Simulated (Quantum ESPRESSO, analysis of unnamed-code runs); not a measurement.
# V_F-V_F (F2 centre) in LiF (Fm-3m): configuration coordinates (+1/0) (Quantum ESPRESSO)

How strongly does a change of charge (+1/0) at V_F-V_F (F2 centre) couple to the lattice of LiF (Fm-3m)? Model: a cell of 64 host atoms with 2 F taken out.

Program: Quantum ESPRESSO 7.5. Level of theory: Quantum ESPRESSO plane-wave DFT, PBE, GBRV 1.5 PBE potentials; two charge states of a defect supercell and the line between their minima. Results are calculated unless marked as measured.

## 1. Set-up

The cell holds 62 atoms: 32 Li and 30 F. Cell: a = 8.130 Å, b = 8.130 Å, c = 8.130 Å, α = 90.0°, β = 90.0°, γ = 90.0°. It derives from LiF. Nearest the centre at fractional (0.250, 0.375, 0.375): Li18 at 1.43 Å, Li11 at 1.45 Å, Li2 at 2.48 Å, Li55 at 2.48 Å, F44 at 2.49 Å, F51 at 2.49 Å, F20 at 2.50 Å, Li32 at 2.50 Å. The cell carries charge +1.

The host's cell was relaxed beforehand at this level; the supercell's shortest repeat is 8.1 Å, and it is sampled at the zone centre.

## 2. Relaxation at charge +1

Each charge is relaxed from slightly displaced atoms, without symmetry and at a held total moment; a net charge is offset by a uniform background.

Input file pw.in:

```
&CONTROL
  calculation = 'relax'
  prefix = 'pwscf'
  outdir = './tmp'
  pseudo_dir = './pseudo'
  tprnfor = .true.
  disk_io = 'low'
  nstep = 90
  forc_conv_thr = 0.00047
  etot_conv_thr = 0.0001
/
&SYSTEM
  ibrav = 0
  nat = 62
  ntyp = 2
  ecutwfc = 45
  ecutrho = 360
  nbnd = 161
  occupations = 'smearing'
  smearing = 'fd'
  degauss = 0.00073499
  nspin = 2
  starting_magnetization(1) = 0.1667
  starting_magnetization(2) = 0.0714
  tot_magnetization = 1
  tot_charge = 1
  nosym = .true.
/
&ELECTRONS
  conv_thr = 6d-08
  electron_maxstep = 100
  mixing_beta = 0.3
/
&IONS
  ion_dynamics = 'bfgs'
/
ATOMIC_SPECIES
Li     6.9400 li_pbe_v1.4.uspp.F.UPF
F     18.9984 f_pbe_v1.4.uspp.F.UPF
CELL_PARAMETERS angstrom
   8.1304333854    0.0000000000    0.0000000000
   0.0000000000    8.1304333854    0.0000000000
   0.0000000000    0.0000000000    8.1304333854
ATOMIC_POSITIONS angstrom
Li     0.0170838753   -0.0089737137    0.0399285345
Li    -0.0018010304    2.0297015240    2.0650943686
Li     2.0251457755    0.0055699555    2.0220752064
Li     2.0246027869    2.0438524582    0.0004224980
F      0.0056342295   -0.0109207297    2.0380465743
F      0.0088902427    2.0521668604    0.0028295764
F      2.0238823031    0.0076718439   -0.0039779849
Li    -0.0063777323    0.0062654588    4.0558793463
Li    -0.0313532421    2.0524921403    6.0918689992
Li     2.0435502164    0.0178945776    6.1013726160
Li     2.0388298083    2.0262167334    4.0779395208
F      0.0116073021   -0.0026589072    6.0943518740
F     -0.0235923128    2.0202592226    4.0764129981
F      2.0394494526   -0.0054825904    4.0742416316
F      2.0334840842    2.0361122169    6.1042213653
Li    -0.0146820356    4.0601527288   -0.0067172635
Li    -0.0259773579    6.0779949597    2.0043874459
Li     2.0414857884    4.0491733382    2.0296854643
Li     2.0261771940    6.1121781716   -0.0145229897
F     -0.0110602565    4.0672734396    2.0413093667
F     -0.0080301651    6.0850009225   -0.0029029569
F      2.0022592119    4.0462270853    0.0038232057
F      2.0597553816    6.0870967101    2.0229983066
Li    -0.0199147796    4.0795524821    4.0555886466
Li     0.0139237926    6.0888804447    6.0954734472
Li     2.0294327414    4.0722345501    6.0934497321
Li     2.0392975442    6.1083120124    4.0470615262
F     -0.0018849218    4.0635446430    6.1011145270
F      0.0083732701    6.0978224268    4.0577660016
F      2.0211195010    6.0783228900    6.1059030717
Li     4.0454689519   -0.0160334488   -0.0179051910
Li     4.0795749321    2.0451083047    2.0237779092
Li     6.1011257761    0.0144111665    2.0367640984
Li     6.1317305195    2.0427228030    0.0088601545
F      4.0692235960    0.0056196692    2.0216490747
F      4.0536083185    2.0318543029    0.0237165353
F      6.0624272164   -0.0001344073   -0.0039356432
F      6.1203206770    2.0396203641    2.0450770638
Li     4.0693048726    0.0187416400    4.0577430439
Li     4.0779063229    2.0523731123    6.1123424728
Li     6.1003651000   -0.0155880057    6.1214263025
Li     6.1041309814    2.0448732493    4.0424089946
F      4.0733355129   -0.0108076044    6.0708815574
F      4.0638388239    2.0549450508    4.0802086697
F      6.1010040684   -0.0031238195    4.0623851482
F      6.1058984621    2.0310400660    6.0772358501
Li     4.0724450648    4.0629365934    0.0105390136
Li     4.0663629517    6.0902719751    2.0288347346
Li     6.1017276986    4.0371256460    2.0344129506
Li     6.0975809256    6.1091961817    0.0010378526
F      4.0639602363    4.0589377062    2.0153489308
F      4.0692934337    6.0776278764   -0.0053147581
F      6.0983701879    4.0445587886    0.0137579005
F      6.1091783724    6.1374898333    2.0340492037
Li     4.0437655996    4.0851223146    4.0707248865
Li     4.0455081346    6.1110196160    6.1095398971
Li     6.0980943215    4.0629512947    6.0754982416
Li     6.0807857804    6.1037872899    4.0841139328
F      4.0541618509    4.0475401276    6.1009810468
F      4.0845672830    6.0695606308    4.0805364926
F      6.0984637379    4.0534751980    4.0791384444
F      6.1159491492    6.1000921674    6.0934066618
K_POINTS gamma
```

Started as:

```
$ OMP_NUM_THREADS=1 mpirun -n 4 pw.x -in pw.in > pw.out
```

Output:

```text
[shortened: banners, details of potentials and solvers, and blank lines are left out]
     gamma-point specific algorithms are used
     one sub-group per band group will be used
     scalapack distributed-memory algorithm (size of sub-group:  2*  2 procs)
     bravais-lattice index     =            0
     lattice parameter (alat)  =      15.3643  a.u.
     unit-cell volume          =    3626.9176 (a.u.)^3
     number of atoms/cell      =           62
     number of atomic types    =            2
     number of electrons       =       305.00 (up: 153.00, down: 152.00)
     number of Kohn-Sham states=          161
     kinetic-energy cutoff     =      45.0000  Ry
     charge density cutoff     =     360.0000  Ry
     scf convergence threshold =      6.0E-08
     mixing beta               =       0.3000
     number of iterations used =            8  plain     mixing
     energy convergence thresh.=      1.0E-04
     force convergence thresh. =      4.7E-04
     Exchange-correlation=  SLA  PW   PBX  PBC
                           (   1   4   3   4   0   0   0)
     nstep                     =           90
     crystal axes: (cart. coord. in units of alat)
               a(1) = (   1.000000   0.000000   0.000000 )
               a(2) = (   0.000000   1.000000   0.000000 )
               a(3) = (   0.000000   0.000000   1.000000 )
     PseudoPot. # 1 for Li read from file:
     li_pbe_v1.4.uspp.F.UPF
     Pseudo is Ultrasoft, Zval =  3.0
     PseudoPot. # 2 for F  read from file:
     f_pbe_v1.4.uspp.F.UPF
     Pseudo is Ultrasoft, Zval =  7.0
     atomic species   valence    mass     pseudopotential
     Li                3.00     6.94000     Li( 1.00)
     F                 7.00    18.99840     F ( 1.00)
     Starting magnetic structure
     atomic species   magnetization
     Li              0.167
     F               0.071
     No symmetry found
     site n.     atom                  positions (alat units)
         1        Li     tau(   1) = (   0.0021012  -0.0011037   0.0049110  )
         2        Li     tau(   2) = (  -0.0002215   0.2496425   0.2539956  )
         3        Li     tau(   3) = (   0.2490821   0.0006851   0.2487045  )
         4        Li     tau(   4) = (   0.2490154   0.2513830   0.0000520  )
[...]
number of k points=     1  Fermi-Dirac smearing, width (Ry)=  0.0007
                       cart. coord. in units 2pi/alat
        k(    1) = (   0.0000000   0.0000000   0.0000000), wk =   1.0000000
     Dense  grid:   209175 G-vectors     FFT dimensions: (  96,  96,  96)
     Smooth grid:    74047 G-vectors     FFT dimensions: (  72,  72,  72)
     Generating pointlists ...
     new r_m :   0.1007 (alat units)  1.5472 (a.u.) for type    1
     new r_m :   0.1007 (alat units)  1.5472 (a.u.) for type    2
     starting charge     291.5762, renormalised to     305.0000
     Self-consistent Calculation
     iteration #  1     ecut=    45.00 Ry     beta= 0.30
     total energy              =   -1929.90935153 Ry
     estimated scf accuracy    <       1.65667306 Ry
     total magnetization       =     1.00 Bohr mag/cell
     absolute magnetization    =     3.10 Bohr mag/cell
     iteration #  2     ecut=    45.00 Ry     beta= 0.30
     total energy              =   -1930.09539812 Ry
     estimated scf accuracy    <       0.69276001 Ry
     total magnetization       =     1.00 Bohr mag/cell
[...]
c_bands:  1 eigenvalues not converged
[...]
[... 96 further cycles ...]
[...]
iteration #  5     ecut=    45.00 Ry     beta= 0.30
     total energy              =   -1930.24430387 Ry
     estimated scf accuracy    <          1.8E-09 Ry
     total magnetization       =     1.00 Bohr mag/cell
     absolute magnetization    =     1.01 Bohr mag/cell
     iteration #  6     ecut=    45.00 Ry     beta= 0.30
     Magnetic moment per site  (integrated on atomic sphere of radius R)
     atom   1 (R=0.096)  charge=  2.0876  magn=  0.0001
     atom   2 (R=0.096)  charge=  2.0926  magn=  0.0050
     atom   3 (R=0.096)  charge=  2.0964  magn=  0.0030
     atom   4 (R=0.096)  charge=  2.0963  magn=  0.0030
[...]
End of self-consistent calculation
 ------ SPIN UP ------------
          k = 0.0000 0.0000 0.0000 (  9307 PWs)   bands (ev):
   -40.6125 -40.6044 -40.5944 -40.5896 -40.5608 -40.5507 -40.5110 -40.4949
   -40.4910 -40.4846 -40.4745 -40.4709 -40.4704 -40.4658 -40.4632 -40.4614
   -40.4594 -40.4574 -40.4243 -40.4239 -40.4172 -40.4165 -40.4157 -40.4134
   -40.4108 -40.4087 -40.4080 -40.4015 -40.3667 -40.3641 -40.3594 -40.3586
[...]
11.0956
 ------ SPIN DOWN ----------
          k = 0.0000 0.0000 0.0000 (  9307 PWs)   bands (ev):
   -40.6040 -40.5957 -40.5856 -40.5811 -40.5593 -40.5491 -40.5028 -40.4816
   -40.4805 -40.4714 -40.4710 -40.4698 -40.4691 -40.4613 -40.4593 -40.4575
   -40.4282 -40.4241 -40.4232 -40.4156 -40.4154 -40.4147 -40.4125 -40.4079
   -40.4078 -40.4070 -40.4037 -40.3981 -40.3663 -40.3637 -40.3590 -40.3582
[...]
11.1980
     the spin up/dw Fermi energies are     6.4220    4.7967 ev
!    total energy              =   -1930.24430388 Ry
     estimated scf accuracy    <          3.8E-10 Ry
     smearing contrib. (-TS)   =       0.00000000 Ry
     internal energy E=F+TS    =   -1930.24430388 Ry
     The total energy is F=E-TS. E is the sum of the following terms:
     one-electron contribution =    -937.68049602 Ry
     hartree contribution      =     582.03950561 Ry
     xc contribution           =    -393.96231855 Ry
     ewald contribution        =   -1180.64099492 Ry
     total magnetization       =     1.00 Bohr mag/cell
     absolute magnetization    =     1.01 Bohr mag/cell
     convergence has been achieved in   6 iterations
     Forces acting on atoms (cartesian axes, Ry/au):
     atom    1 type  1   force =    -0.00008235    0.00005526    0.00001216
     atom    2 type  1   force =    -0.00022773    0.00017019   -0.00022072
     atom    3 type  1   force =    -0.00009785   -0.00003583    0.00039790
     atom    4 type  1   force =     0.00013028    0.00033771   -0.00011038
[...]
Total force =     0.002794     Total SCF correction =     0.000092
     Energy error            =      2.0E-05 Ry
     Gradient error          =      5.1E-04 Ry/Bohr
     number of scf cycles    =  15
     number of bfgs steps    =  14
     energy             old  =   -1930.2442843153 Ry
     energy             new  =   -1930.2443038752 Ry
     CASE: energy            _new < energy            _old
     new trust radius        =       0.0032795354 bohr
     new conv_thr            =       0.0000000006 Ry
ATOMIC_POSITIONS (angstrom)
Li              -0.0055142879        0.0048999611        0.0075560202
Li              -0.1206626742        2.0497591631        2.0553697201
Li               2.0336901913       -0.1467813748        2.0151221273
Li               2.0297833551        2.0157631337       -0.1450901644
[...]
Generating pointlists ...
     Self-consistent Calculation
     iteration #  1     ecut=    45.00 Ry     beta= 0.30
     total energy              =   -1930.24432335 Ry
     estimated scf accuracy    <       0.00001139 Ry
     total magnetization       =     1.00 Bohr mag/cell
     absolute magnetization    =     1.01 Bohr mag/cell
     iteration #  2     ecut=    45.00 Ry     beta= 0.30
     total energy              =   -1930.24432174 Ry
     estimated scf accuracy    <       0.00000342 Ry
     total magnetization       =     1.00 Bohr mag/cell
[...]
iteration #  6     ecut=    45.00 Ry     beta= 0.30
     total energy              =   -1930.24432261 Ry
     estimated scf accuracy    <          8.2E-10 Ry
     total magnetization       =     1.00 Bohr mag/cell
     absolute magnetization    =     1.01 Bohr mag/cell
     iteration #  7     ecut=    45.00 Ry     beta= 0.30
     Magnetic moment per site  (integrated on atomic sphere of radius R)
     atom   1 (R=0.096)  charge=  2.0877  magn=  0.0001
     atom   2 (R=0.096)  charge=  2.0928  magn=  0.0050
     atom   3 (R=0.096)  charge=  2.0964  magn=  0.0030
     atom   4 (R=0.096)  charge=  2.0963  magn=  0.0030
[...]
End of self-consistent calculation
 ------ SPIN UP ------------
          k = 0.0000 0.0000 0.0000 (  9307 PWs)   bands (ev):
   -40.6116 -40.6039 -40.5930 -40.5896 -40.5653 -40.5553 -40.5099 -40.4925
   -40.4885 -40.4825 -40.4733 -40.4728 -40.4697 -40.4673 -40.4628 -40.4620
   -40.4612 -40.4574 -40.4267 -40.4240 -40.4190 -40.4183 -40.4182 -40.4157
   -40.4114 -40.4104 -40.4091 -40.3989 -40.3639 -40.3610 -40.3568 -40.3555
[...]
11.0956
 ------ SPIN DOWN ----------
          k = 0.0000 0.0000 0.0000 (  9307 PWs)   bands (ev):
   -40.6032 -40.5952 -40.5842 -40.5813 -40.5637 -40.5535 -40.5022 -40.4792
   -40.4786 -40.4711 -40.4702 -40.4691 -40.4690 -40.4617 -40.4578 -40.4570
   -40.4296 -40.4260 -40.4256 -40.4180 -40.4174 -40.4148 -40.4134 -40.4104
   -40.4094 -40.4074 -40.4047 -40.3973 -40.3635 -40.3606 -40.3564 -40.3551
[...]
11.1975
     the spin up/dw Fermi energies are     6.4217    4.7964 ev
!    total energy              =   -1930.24432261 Ry
     estimated scf accuracy    <          3.1E-10 Ry
     smearing contrib. (-TS)   =       0.00000000 Ry
     internal energy E=F+TS    =   -1930.24432261 Ry
     The total energy is F=E-TS. E is the sum of the following terms:
     one-electron contribution =    -937.65126836 Ry
     hartree contribution      =     582.02410793 Ry
     xc contribution           =    -393.96217381 Ry
     ewald contribution        =   -1180.65498837 Ry
     total magnetization       =     1.00 Bohr mag/cell
     absolute magnetization    =     1.01 Bohr mag/cell
     convergence has been achieved in   7 iterations
     Forces acting on atoms (cartesian axes, Ry/au):
     atom    1 type  1   force =     0.00004571    0.00012271    0.00001580
     atom    2 type  1   force =    -0.00007610    0.00010074   -0.00023449
     atom    3 type  1   force =    -0.00007514   -0.00006862    0.00030050
     atom    4 type  1   force =     0.00012712    0.00023914   -0.00015481
[...]
Total force =     0.002044     Total SCF correction =     0.000088
     Energy error            =      1.9E-05 Ry
     Gradient error          =      4.6E-04 Ry/Bohr
     bfgs converged in  16 scf cycles and  15 bfgs steps
     (criteria: energy <  1.0E-04 Ry, force <  4.7E-04 Ry/Bohr)
     End of BFGS Geometry Optimization
     Final energy             =   -1930.2443226070 Ry
Begin final coordinates
ATOMIC_POSITIONS (angstrom)
Li              -0.0055142879        0.0048999611        0.0075560202
Li              -0.1206626742        2.0497591631        2.0553697201
Li               2.0336901913       -0.1467813748        2.0151221273
Li               2.0297833551        2.0157631337       -0.1450901644
[...]
End final coordinates
   JOB DONE.
```

Elapsed: 6.6 min, on 4 MPI ranks of Arm Neoverse V1, shared host; peak memory 0.97 GiB.

Relaxation path:

| step | energy less that of the first step (eV) |
| --- | --- |
| 0 | 0.0000 |
| 1 | -0.2759 |
| 2 | -0.5057 |
| 3 | -0.7303 |
| 4 | -0.8466 |
| 5 | -0.8569 |
| 6 | -0.8707 |
| 7 | -0.8892 |
| 8 | -0.9039 |
| 9 | -0.9059 |
| 10 | -0.9071 |
| 11 | -0.9084 |
| 12 | -0.9095 |
| 13 | -0.9098 |
| 14 | -0.9100 |
| 15 | -0.9103 |

The atoms that moved most (Å):

| atom | dx | dy | dz | length |
| --- | --- | --- | --- | --- |
| Li18 | -0.009 | 0.147 | -0.129 | 0.196 |
| Li11 | -0.005 | -0.125 | 0.120 | 0.173 |
| Li3 | 0.009 | -0.152 | -0.007 | 0.153 |
| Li26 | 0.001 | 0.009 | 0.151 | 0.151 |
| Li55 | 0.142 | -0.038 | -0.023 | 0.148 |
| Li4 | 0.005 | -0.028 | -0.146 | 0.148 |
| Li27 | -0.006 | 0.136 | 0.034 | 0.141 |
| Li2 | -0.119 | 0.020 | -0.010 | 0.121 |

Levels next to the filling edge at the end (bands from 1, the run's own zero):

| spin | band | energy (eV) | filled by count |
| --- | --- | --- | --- |
| up | 149 | 0.237 | yes |
| up | 150 | 0.323 | yes |
| up | 151 | 0.340 | yes |
| up | 152 | 0.342 | yes |
| up | 153 | 5.864 | yes |
| up | 154 | 7.325 | no |
| up | 155 | 9.575 | no |
| up | 156 | 10.599 | no |
| up | 157 | 10.701 | no |
| up | 158 | 10.874 | no |
| down | 148 | 0.237 | yes |
| down | 149 | 0.244 | yes |
| down | 150 | 0.328 | yes |
| down | 151 | 0.344 | yes |
| down | 152 | 0.347 | yes |
| down | 153 | 7.098 | no |
| down | 154 | 8.317 | no |
| down | 155 | 9.748 | no |
| down | 156 | 10.838 | no |
| down | 157 | 10.963 | no |

From the first step to the last the energy fell by 0.910 eV, and the largest move was 0.20 Å (Li18).

(Part 1 of 2 ends here.)

[Logs are printed without paths, hosts, clocks, repeated set-up lines and the standing remarks that a program may print on its own settings, such as how far it seeks lower states.]

[Hosts, paths, dates, database ids (printed as entryN), source tags and the programs' standing remarks are cut or masked in the printed files.]
